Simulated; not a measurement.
# From PBE to G0W0: SnTe (puckered layers in the stacking of the orthorhombic crystal), part 3 of 3

How far does one-shot GW move the PBE gap of SnTe (puckered layers in the stacking of the orthorhombic crystal)?

PBE, then G0W0 on it, plane waves, PAW. Known limits of the many-body steps: finite bands, screening cutoff and k mesh; no spin-orbit coupling in G0W0; screening cutoff under 40 eV in some runs.

So far. Step 3 (Bands along the symmetry lines): Over mesh and path the gap is 0.483 eV, from k = (0.400, 0.000, 0.000) to k = (0.150, 0.000, 0.000). The least direct gap found is 0.525 eV, at k = (0.400, 0.000, 0.000). On the 4×4×1 mesh alone the same run gives 0.957 eV, so that mesh misses an edge of PBE: 0.957 − 0.483 = +0.474 eV. Step 4 (The quasiparticle correction): Over 6 of 9 irreducible mesh points the G0W0 gap is 1.016 eV, from k = (-0.500, 0.000, 0.000) to k = Γ.

## Step 5: Spin-orbit coupling in PBE

This run has two-component orbitals with spin-orbit coupling.

This step: DFT, PBE with spin-orbit coupling, plane waves, PAW; PAW set soft_1.

Contents of input.yaml:

```yaml
crystal:
  lattice:
    - [4.6516617179, 0.0, 0.0]
    - [0.0, 4.5012609726, 0.0]
    - [0.0, 0.0, 53.5]
  atoms:
    - { symbol: Sn, position: [0.0794485047, 0.25, 0.3586322393] }
    - { symbol: Sn, position: [0.5790509245, 0.75, 0.4145226432] }
    - { symbol: Te, position: [0.5205384557, 0.75, 0.359492056] }
    - { symbol: Te, position: [0.0186134616, 0.25, 0.4131505321] }
    - { symbol: Sn, position: [0.9240220555, 0.75, 0.5292745012] }
    - { symbol: Sn, position: [0.4240220555, 0.25, 0.4707254988] }
    - { symbol: Te, position: [0.488326598, 0.25, 0.525615315] }
    - { symbol: Te, position: [0.988326598, 0.75, 0.474384685] }
    - { symbol: Sn, position: [0.0790509245, 0.25, 0.5854773568] }
    - { symbol: Sn, position: [0.5794485047, 0.75, 0.6413677607] }
    - { symbol: Te, position: [0.5186134616, 0.75, 0.5868494679] }
    - { symbol: Te, position: [0.0205384557, 0.25, 0.640507944] }
  periodic: [true, true, false]
kpoints:
  mp_grid: { grid: [4, 4, 1] }
  band_path:
    path:
      - [0.0, 0.0, 0.0]
      - [0.5, 0.0, 0.0]
      - [0.5, 0.5, 0.0]
      - [0.0, 0.5, 0.0]
      - [0.4, 0.0, 0.0]
      - [0.15, 0.0, 0.0]
    npoints: 1
hamiltonian:
  xc: pbe
  pseudopotentials: { kind: paw_fr, paw: { folder: soft_1 } }
scf:
  occupations: { method: fermi_dirac, width: 0.02 }
  n_extra_bands: 16
magnetization:
  noncollinear: true
  spin_orbit: true
output:
  eigenvalues: true
  forces: true
  stress: true
```

On the command line:

```bash
$ dft run input.yaml --threads 3 --pin off --max-ram 92160MiB --backend cuda --events-out ev --progress --plain --runs-dir out --devices 1 --max-vram 13GiB
```

Numbers of over 12 decimals in the logs are rounded to 6 here.

The log of the run:

```text
[...]
GPUs: using 1 of 1 available (devices: 1).
[...]
non-collinear run that drives no moment, with spin-orbit: no starting moment large enough to seed its density (crystal.atoms[].spin), no starting occupations that ask for one, no magnetisation constraint and no magnetic field, so the semilocal B_xc is pinned to zero
[...]
GPU FFT provider: cuFFT
GPU libraries: cuBLAS 13.8.2, cuFFT 12.4.0, cuSOLVER 12.3.4
Crystal: 12 atoms, lattice volume = 1120.201 Å³
Basis set: ecut = 420 eV, 21915 PW (Γ), exchange–correlation on 64×64×720 points (8 copies of the dense FFT grid, shifted against one another)
Bands: 196, of which v1, the nominal top of the filled ones, is band 180 counted from 1 (179 counted from 0)
Symmetry: 4 space group operations + 4 with time reversal
[...]
k-points: 9 of 16 (time reversal used)
Projection manifold: j_resolved (fully-relativistic pseudo-atomic orbitals)
[...]
GPU buffer pool allocated for 368640 grid points (all kernels)
[...]
SCF iter   1: F=—  HF=-78058.514087 eV  |F-HF|=—  |Δ(HF+E_count)|=         —  Δρ=9.36e-3  dr2=1.94e0  dr2_m=0.00e0 (ungated)  ethr=1.07e-3  |M|=0.00e0 ∫|m|=0.00e0 μB  |m|>n=0.0e0 m-floor=0.0e0 τ_xc=0.0e0  β_m=0.30  ⟨swp⟩=3.6  Hψ=12659  notcnv=0  defer=4
[...]
spin=Noncollinear: Resta preconditioning applied to the charge; magnetization (m_x, m_y, m_z) channels mix plain (no charge-response kernel on spin).
[...]
site 11: m = (+0.0000, +0.0000, +0.0000) μB, |m| = 0.0000 μB  (R = 1.22 Å)
Free energy (F): -78058.120818 eV
[...]
Internal energy: -78058.120818 eV  (E = F + TS)
E sigma→0 (E₀):  -78058.120818 eV
Fermi energy:    -4.037800 eV
[...]
--- Forces (eV/Å), atoms counted from 1 ---
  atom   1  Sn     0.00125747     0.00000000     0.01897318
  atom   2  Sn     0.01552043    -0.00000000    -0.03146558
  atom   3  Te    -0.00580906     0.00000000    -0.08980449
  atom   4  Te    -0.01058529     0.00000000    -0.10001216
  atom   5  Sn    -0.01709016    -0.00000000     0.02002805
  atom   6  Sn    -0.01709016    -0.00000000    -0.02002805
  atom   7  Te     0.01670486     0.00000000    -0.00567659
  atom   8  Te     0.01670486     0.00000000     0.00567659
  atom   9  Sn     0.01552043    -0.00000000     0.03146558
  atom  10  Sn     0.00125747     0.00000000    -0.01897318
  atom  11  Te    -0.01058529     0.00000000     0.10001216
  atom  12  Te    -0.00580906     0.00000000     0.08980449
  max |Σ_I F_I| component: 3.51e-6 eV/Å
--- 2D stress c σ (N/m, compression-positive) ---
        1.430047       0.000000       0.000000
        0.000000       1.861685       0.000000
        0.000000       0.000000       0.000000
  P = ½ c Tr σ = 1.6459 N/m
--- Band table (eV; the first three rows and the last of 9) ---
  k-point 0: bands = [... 176 lower, -4.6864, -4.6864, -4.6266, -4.6266, -3.5698, -3.5698, -2.6389, -2.6389, ... 12 higher]
  k-point 1: bands = [... 176 lower, -4.7475, -4.6958, -4.6744, -4.6387, -3.4156, -3.4076, -3.0020, -2.9797, ... 12 higher]
  k-point 2: bands = [... 176 lower, -4.7539, -4.7539, -4.7215, -4.7215, -3.3933, -3.3933, -3.3651, -3.3651, ... 12 higher]
  k-point 8: bands = [... 176 lower, -5.6688, -5.6688, -5.6437, -5.6437, -1.9860, -1.9860, -1.9455, -1.9455, ... 12 higher]
  ° read free of the cell's end (the report's vacuum.weakly_bound_levels)
[key lines of the parts left out:]
SCF converged after 11 iterations
Magnetization: |M| = 0.0000 μB,  M = (+0.0000, +0.0000, +0.0000) μB
```

It took 17 s on 1 × NVIDIA H100 80GB HBM3 (shared by 6 runs) with 3 threads of AMD EPYC 7R13 (Zen 3), shared host; peak memory 2.1 GiB.

This step gave:

```
gap                             : 0.4157 eV
valence top at                  : k = (0.400, 0.000, 0.000)
conduction bottom at            : k = (0.150, 0.000, 0.000)
least direct gap                : 0.4183 eV
cell height                     : 53.5 Å
thickness between outer atoms   : 15.13 Å
ionisation potential (top face) : 4.058 eV
electron affinity (top face)    : 3.642 eV
```

Over mesh and listed points the gap is 0.416 eV, from k = (0.400, 0.000, 0.000) to k = (0.150, 0.000, 0.000). The least direct gap found is 0.418 eV, at k = (0.400, 0.000, 0.000). On the 4×4×1 mesh alone the same run gives 0.902 eV, so that mesh misses an edge of PBE+SOC: 0.902 − 0.416 = +0.486 eV. PBE+SOC against PBE: 0.416 − 0.483 = −0.067 eV, with the same mesh, set of files (read in its fully relativistic form for the spin-orbit run) and cutoff, and both edges at the same k points. The spin-orbit run sees mesh and listed points alone, so its gap is an upper bound: the coupling can move an edge off these points, the more so as this crystal has no centre of inversion, and the change over the zone, its sign included where it is small, is not known.

## Step 6: The runs together

Each gap is the least one over the points named; times are wall times on shared hosts, not benchmarks. A G0W0 time includes the run's own self-consistent start. Runs with listed points see these and the mesh alone, so an edge that moves elsewhere is missed. Rows marked * are further runs, not shown as steps, whose inputs differ from the G0W0 step on the same start in the columns given; solver thresholds can differ too.

| level | mesh | files, cutoff | bands summed, screening | points | gap (eV) | valence top | conduction bottom | least direct gap (eV) | time |
| --- | --- | --- | --- | --- | --- | --- | --- | --- | --- |
| PBE | 4×4×1 | soft_1 PAW, 420 eV | - | mesh and path | 0.483 | (0.400, 0.000, 0.000) | (0.150, 0.000, 0.000) | 0.525 | 20 s |
| PBE+SOC | 4×4×1 | soft_1 PAW, 420 eV | - | mesh and listed points | 0.416 | (0.400, 0.000, 0.000) | (0.150, 0.000, 0.000) | 0.418 | 17 s |
| G0W0@PBE* | 4×4×1 | soft_1 PAW, 420 eV | 685, 38 eV | 6 of 9 irreducible mesh points | 0.945 | (-0.500, 0.000, 0.000) | Γ | 1.119 | 60 s |
| G0W0@PBE | 4×4×1 | soft_1 PAW, 420 eV | 1579, 70 eV | 6 of 9 irreducible mesh points | 1.016 | (-0.500, 0.000, 0.000) | Γ | 1.236 | 20 min |

## Step 7: Results

```
PBE gap over mesh and path                       : 0.483 eV, from k = (0.400, 0.000, 0.000) to k = (0.150, 0.000, 0.000)
G0W0@PBE gap over 6 of 9 irreducible mesh points : 1.016 eV, from k = (-0.500, 0.000, 0.000) to k = Γ
PBE+SOC gap over mesh and listed points          : 0.416 eV
GW settings                                      : 4×4×1 mesh, 1489 empty bands, screening to 70 eV, PAW set soft_1 files
known limits                                     : finite bands, screening cutoff and k mesh; no spin-orbit coupling in G0W0; screening cutoff under 40 eV in some runs
```

**Reading.** Over 6 of 9 irreducible mesh points the G0W0 gap is 1.016 eV, from k = (-0.500, 0.000, 0.000) to k = Γ. The PBE gap of this run on the mesh is 0.957 eV. The two states that bound the G0W0 gap lie that far apart at the start, so the correction of the gap is 1.016 − 0.957 = +0.059 eV. The valence state moves by −4.665 − (−4.518) = −0.147 eV and the conduction state by −3.649 − (−3.561) = −0.088 eV, on the run's own scale; with 685 bands the edge states move by +0.154 and +0.142 eV, so the split between the edges depends on the bands and cutoff. Over mesh and path, PBE puts the valence top at k = (0.400, 0.000, 0.000) and conduction bottom at k = (0.150, 0.000, 0.000), where no G0W0 correction was computed. The G0W0 gap over the whole zone is therefore not known from this run; at its settings it can only be equal to or under the 1.016 eV found, and no correction is carried over from another point. For the start itself the gap is 0.483 eV over mesh and path and 0.957 eV on the mesh of the G0W0 run. From 685 bands and 38 eV to 1579 bands and 70 eV the gap moves by 1.016 − 0.945 = +0.071 eV; bands and screening cutoff rise together, so their parts are not told apart. Two runs can't test a law of convergence, so the limit is not known. PBE+SOC against PBE: 0.416 − 0.483 = −0.067 eV, with the same mesh, set of files (read in its fully relativistic form for the spin-orbit run) and cutoff, and both edges at the same k points. The spin-orbit run sees mesh and listed points alone, so its gap is an upper bound: the coupling can move an edge off these points, the more so as this crystal has no centre of inversion, and the change over the zone, its sign included where it is small, is not known. What spin-orbit coupling does to the G0W0 levels was not computed, so no sum with the G0W0 gap is formed. For the G0W0 step: the program's warnings for this run: dense eigh gpu declined. For the further run with 685 bands on the 4×4×1 mesh, the program warns: eigensolver not converged. The G0W0 runs are scalar-relativistic. No pair of G0W0 runs that differ in the mesh alone is shown (4×4×1 is a supercell whose nearest images lie 18 Å apart), so the error from the mesh is not known here. G0W0 is shown with one set of atomic data (soft_1 PAW), so the error from the files is not known here. A screening cutoff under 40 eV is crude: G0W0@PBE with 685 bands at 38 eV.

[Paths, hosts, dates, memory and timing lines, banners, echoed tables and standing remarks are left out of the program output.]

[Logs are printed without paths, hosts, clocks, repeated set-up lines and the standing remarks that a program may print on its own settings, such as how far it seeks lower states.]

[Runs of the session that timed out or met a known fault of the program may be left out.]

[Cells called generated may have been cut or substituted from an entry of the Crystallography Open Database or the Materials Project.]

[Hosts, paths, dates, database ids (printed as entryN), source tags and the programs' standing remarks are cut or masked in the printed files.]
